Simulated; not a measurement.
# Al(100) / 2 layers Ag(100) / Al(100): conductance against the length of the lead

Wanted: the least effort in the length of the lead that serves for the transmission of Al(100) / 2 layers Ag(100) / Al(100).

Calculated with an electronic-structure code; plane-wave DFT, PBE, PAW files; ballistic transport by layer matching (Landauer), zero bias.

**1. Set-up**

The cell holds 8 atoms: 6 Al and 2 Ag. Cell: a = 2.862 Å, b = 2.862 Å, c = 16.308 Å, α = 90.0°, β = 90.0°, γ = 90.0°. It derives from Al and Ag. Regions: lead, 6 atoms (6 Al); films, 2 atoms (2 Ag). The structure is stacked along c, and the current runs across the ab planes.

**2. Rung 2**

This rung of a ladder sets the length of the lead to 6 layers, coarser than advised. Energies from -0.27 to 0.27 eV in steps of 0.036 eV cover the slope of the Fermi function at 300 K, so the program can form a conductance.

input.yaml reads:

```yaml
crystal:
  lattice:
    - [2.862347037, 0.0, 0.0]
    - [0.0, 2.862347037, 0.0]
    - [0.0, 0.0, 16.3076565698]
  atoms:
    - { symbol: Al, position: [0.0, 0.0, 0.0620562799] }
    - { symbol: Al, position: [0.5, 0.5, 0.1861688396] }
    - { symbol: Al, position: [0.0, 0.0, 0.3102813993] }
    - { symbol: Ag, position: [0.5, 0.5, 0.4361688396] }
    - { symbol: Ag, position: [0.0, 0.0, 0.5638311604] }
    - { symbol: Al, position: [0.5, 0.5, 0.6897186007] }
    - { symbol: Al, position: [0.0, 0.0, 0.8138311604] }
    - { symbol: Al, position: [0.5, 0.5, 0.9379437201] }
kpoints:
  mp_grid: { grid: [11, 11, 2] }
hamiltonian:
  xc: pbe
scf:
  occupations: { method: fermi_dirac, width: 0.1 }
output:
  transmission:
    leads: [[0, 1]]
    kmesh: [16, 16]
    e_range: [-0.27, 0.27]
    de: 0.036
```

Command:

```console
$ dft run input.yaml --threads 4 --pin off --max-ram 8192MiB --backend cpu --events-out ev --progress --plain --runs-dir out
```

Numbers of over 12 decimals in the logs are rounded to 6 here.

Output:

```text
Engine: dft, x86_64-unknown-linux-gnu
Pseudopotentials: kind: paw
Pseudopotential: Al, paw, valence charge 3, recommended cutoff 420 eV (normal), Al.paw
Pseudopotential: Ag, paw, valence charge 19, recommended cutoff 420 eV (normal), Ag.paw
Functional definition: PBE
  parameter kappa = 0.804
  parameter beta = 0.066725
  exchange = pbe_x(kappa = kappa, mu = beta*pi^2/3)
  correlation = pbe_c(beta = beta)
Crystal: 8 atoms, lattice volume = 133.609 Å³
Basis set: ecut = 420 eV, 2603 PW (Γ)
Bands: 36, of which v1, the nominal top of the filled ones, is band 28 counted from 1 (27 counted from 0)
Symmetry: 16 space group operations
Space group: P4/nmm (ITA 129), of the structure as read, at distance tolerance 5.1e-5 Å
k-points: 42 of 242
Non-local potential: Al, projectors of the file, l = 0: 2, l = 1: 2, l = 2: 1
Non-local potential: Ag, projectors of the file, l = 0: 3, l = 1: 2, l = 2: 2, l = 3: 1
PAW form: soft (Blöchl's): semilocal exchange-correlation on the pseudo side does not see the compensation charge
PAW one-centre angular grid: Al, 110 points (default); XC on 64 Gauss nodes
PAW one-centre angular grid: Ag, 590 points (default); XC on 64 Gauss nodes
Initial density: superposition of atomic densities (neutral atoms: chi_scale 0, normalization atom), corrected by the library's trained network
Initial wavefunctions: pseudopotential atomic-orbital guess
Functional: x = pbe(κ = 0.804, μ = 0.219515), c = pbe(β = 0.066725)
SCF iter   1: F=—  HF=-18406.307529 eV  |F-HF|=—  |Δ(HF+E_count)|=         —  Δρ=1.42e-3  dr2=6.83e-3  ethr=1.77e-3  ⟨swp⟩=7.7  Hψ=6841  notcnv=0
preconditioner: auto → Kerker (q_TF=auto, 2.360 Å⁻¹)  [metal: Δε(μ)=0.023 eV  Ē_g=7.421 eV  σ=0.100 eV  W_gap=0.06  n_scr=32 (ndim 8)  ℏωp=20.3 eV  f_vac=0.000  D(μ)=2.51/eV (n_scr^D=8)]
SCF iter   2: F=—  HF=-18406.308394 eV  |F-HF|=—  |Δ(HF+E_count)|=   8.65e-4  Δρ=8.65e-4  dr2=3.27e-3  ethr=1.22e-5  ⟨swp⟩=2.0  Hψ=2201  notcnv=0  defer=2
SCF iter   3: F=—  HF=-18406.308134 eV  |F-HF|=—  |Δ(HF+E_count)|=   2.60e-4  Δρ=4.35e-4  dr2=2.17e-4  ethr=5.85e-6  ⟨swp⟩=2.2  Hψ=1933  notcnv=0  defer=2
SCF iter   4: F=—  HF=-18406.308077 eV  |F-HF|=—  |Δ(HF+E_count)|=   5.71e-5  Δρ=8.15e-5  dr2=3.33e-5  ethr=3.88e-7  ⟨swp⟩=2.3  Hψ=2412  notcnv=0  defer=2
SCF iter   5: F=—  HF=-18406.308072 eV  |F-HF|=—  |Δ(HF+E_count)|=   4.74e-6  Δρ=3.61e-5  dr2=9.79e-6  ethr=5.94e-8  ⟨swp⟩=1.0  Hψ=1495  notcnv=0  defer=2
SCF iter   6: F=—  HF=-18406.308071 eV  |F-HF|=—  |Δ(HF+E_count)|=   7.36e-7  Δρ=8.01e-6  dr2=1.64e-6  ethr=1.75e-8  ⟨swp⟩=1.0  Hψ=1496  notcnv=0  defer=2
SCF iter   7: F=—  HF=-18406.308071 eV  |F-HF|=—  |Δ(HF+E_count)|=   6.64e-8  Δρ=4.36e-6  dr2=1.41e-7  ethr=2.94e-9  ⟨swp⟩=1.0  Hψ=1497  notcnv=0  defer=2
SCF iter   8: F=-18406.308071 eV  HF=-18406.308071 eV  |F-HF|=1.91e-8  |Δ(HF+E_count)|=   9.34e-9  Δρ=1.12e-6  dr2=2.03e-8  ethr=1.79e-10  ⟨swp⟩=3.7  Hψ=3219  notcnv=0
SCF 1 converged in 8 iterations: F = -18406.308071 eV  dr2 = 2.03e-8
  greatest PAW one-centre occupation: 1.000 electrons in one spin orbital (limit 2), on the Ag atom at site 4 (counted from 0), in its partial waves of l = 0
transmission: 95 of 945 steps passed
transmission: 189 of 945 steps passed
[...]
transmission: 945 of 945 steps passed
SCF converged after 8 iterations
Free energy (F): -18406.308071 eV
Harris-Foulkes:  -18406.308071 eV  (|F-HF|=1.91e-8)
Internal energy: -18406.224310 eV  (E = F + TS)
E sigma→0 (E₀):  -18406.266191 eV
Entropy (-TS):   -0.083761 eV (-10.470 meV/atom)
Fermi energy:    10.445235 eV
--- Per-component energies (eV) ---
  E_band       = -643.683679
  E_kinetic    = 1189.809272
  E_local      = -22502.289794  (includes V_loc(G=0)·N_el)
  E_nonlocal   = 220.066206
  E_hartree    = 10967.527236
  E_xc         = -608.471726
  E_vxc        = -644.107289  (∫ρ·V_xc dr)
  E_paw        = -10606.332195  (= ΣΔE_a)
  E_vpaw       = -842.239264  (= ΣTr[D̂ρ^β])
  E_aug_tail   = 0.000623  (compensation charges beyond the density's cutoff)
  E_ewald      = 2933.466067
  E_smearing   = -0.083761  (= −TS)
  E_closure    = -0.000000  (closes the sum)
  Σ components = -18406.308071   (vs F -18406.308071, Δ=0.00e0)
--- Band table (eV; the first three rows and the last of 42) ---
  k-point 0: bands = [... 24 lower, 6.7460, 8.5273, 10.2742, 13.9107, 15.2320, 15.8489, 16.1810, 16.1810, ... 4 higher]
  k-point 1: bands = [... 24 lower, 7.1624, 7.3580, 11.2588, 12.6389, 15.8505, 16.1892, 16.1892, 16.4111, ... 4 higher]
  k-point 2: bands = [... 24 lower, 6.6804, 8.8294, 10.4079, 13.6250, 14.0060, 14.2784, 15.0461, 15.3454, ... 4 higher]
  k-point 41: bands = [... 24 lower, 9.4026, 9.4272, 9.7397, 10.1504, 10.2990, 10.6260, 10.8641, 11.3803, ... 4 higher]
--- Transmission ---
  basis      : 69 plane waves across, 21 finite elements along
  points     : 45, standing for a mesh of 16 x 16
  filling    : by the input's occupations and mesh, since the crystals that have channels conduct as metals do. If one of these is a semiconductor, that mesh has misplaced its level
  energies   : 16 from -0.270000 to 0.270000 eV about the Fermi level, 0.036000 eV apart; the leads are filled to 0.000000 eV, and channels, transmission and decay are at 0.018000 eV
  crystal 0  : Al1, at the sites [0, 1], period 2.0240 Å, over 12.14 Å; its Hamiltonian steps by up to 43.3 meV: too much for a lead, lay more layers or, if its atoms are ordered, name the step of that order
    offset         : up to 0.0000 Å between an atom of the period and one for which it stands
    filled         : 10.0 meV over the level at which it is neutral
    channels       : 1.535156e0 a spin
    conductance    : 1.4466e15 S/m² at 300 K; may be off by some 0.0 % by where its bands' edges are placed, 12.1 % from the k-mesh, 0.2 % from the distance to neutral
    slowest decay  : 0.0322 /Å at (0.5000, 0.4375)
  junction   : crystal 0 to crystal 0, 0.70 to 14.98 Å
    transmission   : 4.558759e-1 a spin
    conductance    : 4.1419e14 S/m² at 300 K (4.2353e14 on every other point, 4.1532e14 on every other energy)
    error estimate : 0.3 % from the energy spacing and 0.1 % from band edges of the leads and from resonances (wavevectors taken as independent; lower de), 20.1 % from the k-mesh, 18.0 % from the steps of its leads' Hamiltonians or their offsets (lay more layers), 1.0 % from the distance to neutral
    resistance     : 1.7230e-3 Ω µm² beyond half of each lead's own
```

It took 8.6 s on 4 threads of Intel Xeon 6975P-C (Granite Rapids), shared host; peak memory 0.56 GiB; 31 s of CPU time.

The column dr2 measures how far the density is from self-consistency, as an energy; F and HF (Harris–Foulkes) agree once it is small.

The run finished; it serves as a test, and its numbers are not taken as the result.

**3. Rung 3**

This rung of a ladder sets the length of the lead to 8 layers.

System of this step: Al(100) / 2 layers Ag(100) / Al(100). The cell holds 10 atoms: 8 Al and 2 Ag. Cell: a = 2.862 Å, b = 2.862 Å, c = 20.356 Å, α = 90.0°, β = 90.0°, γ = 90.0°. It derives from Al and Ag. Regions: lead, 8 atoms (8 Al); films, 2 atoms (2 Ag). The structure is stacked along c, and the current runs across the ab planes.

input.yaml, the sections that differ from step 2:

```yaml
crystal:
  lattice:
    - [2.862347037, 0.0, 0.0]
    - [0.0, 2.862347037, 0.0]
    - [0.0, 0.0, 20.3556265698]
  atoms:
    - { symbol: Al, position: [0.0, 0.0, 0.0497156153] }
    - { symbol: Al, position: [0.5, 0.5, 0.1491468459] }
    - { symbol: Al, position: [0.0, 0.0, 0.2485780766] }
    - { symbol: Al, position: [0.5, 0.5, 0.3480093072] }
    - { symbol: Ag, position: [0.0, 0.0, 0.4488624613] }
    - { symbol: Ag, position: [0.5, 0.5, 0.5511375387] }
    - { symbol: Al, position: [0.0, 0.0, 0.6519906928] }
    - { symbol: Al, position: [0.5, 0.5, 0.7514219234] }
    - { symbol: Al, position: [0.0, 0.0, 0.8508531541] }
    - { symbol: Al, position: [0.5, 0.5, 0.9502843847] }
# kpoints, hamiltonian, scf, output: as in step 2
```

Output:

```text
[...]
Crystal: 10 atoms, lattice volume = 166.774 Å³
Basis set: ecut = 420 eV, 3281 PW (Γ)
Bands: 41, of which v1, the nominal top of the filled ones, is band 31 counted from 1 (30 counted from 0)
Symmetry: 16 space group operations
[...]
k-points: 42 of 242
[...]
SCF iter   1: F=—  HF=-19481.313363 eV  |F-HF|=—  |Δ(HF+E_count)|=         —  Δρ=1.35e-3  dr2=2.19e-2  ethr=1.77e-3  ⟨swp⟩=7.8  Hψ=7835  notcnv=0  defer=10
[...]
SCF iter   7: F=-19481.313887 eV  HF=-19481.313887 eV  |F-HF|=3.83e-8  |Δ(HF+E_count)|=   2.58e-8  Δρ=1.74e-6  dr2=4.09e-8  ethr=1.61e-10  ⟨swp⟩=5.9  Hψ=4310  notcnv=0
SCF 1 converged in 7 iterations: F = -19481.313887 eV  dr2 = 4.09e-8
[...]
transmission: 123 of 1170 steps passed
transmission: 234 of 1170 steps passed
[...]
transmission: 1170 of 1170 steps passed
SCF converged after 7 iterations
Free energy (F): -19481.313887 eV
[...]
Internal energy: -19481.197969 eV  (E = F + TS)
E sigma→0 (E₀):  -19481.255928 eV
Entropy (-TS):   -0.115918 eV (-11.592 meV/atom)
Fermi energy:    9.947681 eV
[...]
--- Band table (eV; the first three rows and the last of 42) ---
  k-point 0: bands = [... 27 lower, 7.8732, 9.3933, 12.1408, 13.2311, 15.2636, 15.6029, 15.6029, 15.6046, ... 6 higher]
  k-point 1: bands = [... 27 lower, 7.0203, 10.1082, 11.2140, 14.3293, 15.2644, 15.3590, 15.6017, 15.6066, ... 6 higher]
  k-point 2: bands = [... 27 lower, 8.1647, 9.5305, 12.3061, 13.0366, 13.3421, 13.3890, 13.9185, 14.6735, ... 6 higher]
  k-point 41: bands = [... 27 lower, 8.8528, 9.0437, 9.4231, 9.5512, 9.7994, 9.9092, 9.9792, 10.2495, ... 6 higher]
--- Transmission ---
  basis      : 69 plane waves across, 26 finite elements along
  points     : 45, standing for a mesh of 16 x 16
[...]
filled         : 20.6 meV under the level at which it is neutral
    channels       : 1.535156e0 a spin
[...]
slowest decay  : 0.0289 /Å at (0.5000, 0.4375)
  junction   : crystal 0 to crystal 0, 0.70 to 19.03 Å
    transmission   : 4.412538e-1 a spin
[...]
resistance     : 1.7451e-3 Ω µm² beyond half of each lead's own
```

It took 9.9 s on 4 threads; peak memory 0.65 GiB.

This step gave:

| Property | Result |
| --- | --- |
| free energy | -19481.3139 eV |
| energy at zero smearing | -19481.2559 eV |
| Fermi energy | 9.948 eV |
| cell area | 8.193 Å² |
| step of the lead's potential | 36.3 meV |
| ballistic conductance of the lead | 1.44e15 S/m² |
| estimated errors of the lead's conductance | 0, 12, 0.3 % (band edges, k-mesh, distance from neutral) |
| lead conductance per cell | 1.526 G₀ |
| conductance of the junction | 4.10e14 S/m² |
| junction conductance per cell | 0.4337 G₀ |
| estimated errors of the junction's conductance | 0.4, 0, 20, 16.5, 1.5 % (energy step, band edges, k-mesh, leads' steps, distance from neutral) |
| area resistance that the stack adds (contact term taken off, spin by spin) | 1.745 fΩ m² |

Per spin. The transmission, zone mean by energy, zero at the Fermi level:

```
energy (eV)  transmission, zone mean
     -0.270                    0.461
     -0.234                    0.467
     -0.198                    0.471
     -0.162                    0.469
     -0.126                    0.431
     -0.090                    0.429
     -0.054                    0.416
     -0.018                    0.420
      0.018                    0.441
      0.054                    0.461
      0.090                    0.448
      0.126                    0.462
      0.162                    0.478
      0.198                    0.487
      0.234                    0.496
      0.270                    0.502
```

The lead's potential steps by 36 meV from period to period, which the log calls too much for a lead. The program estimates the junction's conductance to 20 % from the k-mesh, 1.5 % from the leads' distance from neutral and 16 % from their steps.

**4. Rung 4**

This rung of a ladder sets the length of the lead to 12 layers.

System of this step: Al(100) / 2 layers Ag(100) / Al(100). The cell holds 14 atoms: 12 Al and 2 Ag. Cell: a = 2.862 Å, b = 2.862 Å, c = 28.452 Å, α = 90.0°, β = 90.0°, γ = 90.0°. It derives from Al and Ag. Regions: lead, 12 atoms (12 Al); films, 2 atoms (2 Ag). The structure is stacked along c, and the current runs across the ab planes.

input.yaml reads:

```yaml
crystal:
  lattice:
    - [2.862347037, 0.0, 0.0]
    - [0.0, 2.862347037, 0.0]
    - [0.0, 0.0, 28.4515665698]
  atoms:
    - { symbol: Al, position: [0.0, 0.0, 0.0355689553] }
    - { symbol: Al, position: [0.5, 0.5, 0.1067068659] }
    - { symbol: Al, position: [0.0, 0.0, 0.1778447766] }
    - { symbol: Al, position: [0.5, 0.5, 0.2489826872] }
    - { symbol: Al, position: [0.0, 0.0, 0.3201205978] }
    - { symbol: Al, position: [0.5, 0.5, 0.3912585085] }
    - { symbol: Ag, position: [0.0, 0.0, 0.4634137319] }
    - { symbol: Ag, position: [0.5, 0.5, 0.5365862681] }
    - { symbol: Al, position: [0.0, 0.0, 0.6087414915] }
    - { symbol: Al, position: [0.5, 0.5, 0.6798794022] }
    - { symbol: Al, position: [0.0, 0.0, 0.7510173128] }
    - { symbol: Al, position: [0.5, 0.5, 0.8221552234] }
    - { symbol: Al, position: [0.0, 0.0, 0.8932931341] }
    - { symbol: Al, position: [0.5, 0.5, 0.9644310447] }
kpoints:
  mp_grid: { grid: [11, 11, 1] }
hamiltonian:
  xc: pbe
scf:
  occupations: { method: fermi_dirac, width: 0.1 }
output:
  transmission:
    leads: [[0, 1]]
    kmesh: [16, 16]
    e_range: [-0.27, 0.27]
    de: 0.036
```

Output:

```text
[...]
Crystal: 14 atoms, lattice volume = 233.105 Å³
Basis set: ecut = 420 eV, 4579 PW (Γ)
Bands: 51, of which v1, the nominal top of the filled ones, is band 37 counted from 1 (36 counted from 0)
Symmetry: 16 space group operations
[...]
k-points: 21 of 121
[...]
--- Transmission ---
  basis      : 69 plane waves across, 36 finite elements along
  points     : 45, standing for a mesh of 16 x 16
[...]
filled         : 21.8 meV under the level at which it is neutral
    channels       : 1.535156e0 a spin
[...]
slowest decay  : 0.0287 /Å at (0.5000, 0.4375)
  junction   : crystal 0 to crystal 0, 0.70 to 27.13 Å
    transmission   : 4.361427e-1 a spin
[...]
resistance     : 1.7527e-3 Ω µm² beyond half of each lead's own
[key lines of the parts left out:]
SCF converged after 8 iterations
Free energy (F): -21631.364754 eV
Fermi energy:    9.351927 eV
```

Elapsed: 12 s, on 4 threads; peak memory 0.72 GiB.

This step gave:

- free energy: -21631.3648 eV
- energy at zero smearing: -21631.2811 eV
- Fermi energy: 9.352 eV
- step of the lead's potential: 5.1 meV
- lead conductance per cell: 1.524 G₀
- conductance of the junction: 4.09e14 S/m²
- junction conductance per cell: 0.4322 G₀
- estimated errors of the junction's conductance: 0.1, 0, 20.1, 2.4, 1.7 % (energy step, band edges, k-mesh, leads' steps, distance from neutral)
- area resistance that the stack adds (contact term taken off, spin by spin): 1.753 fΩ m²

(Part 1 of 2 ends here.)

[Logs are printed without paths, hosts, clocks, repeated set-up lines and the standing remarks that a program may print on its own settings, such as how far it seeks lower states.]

[Hosts, paths, dates, database ids (printed as entryN), source tags and the programs' standing remarks are cut or masked in the printed files.]
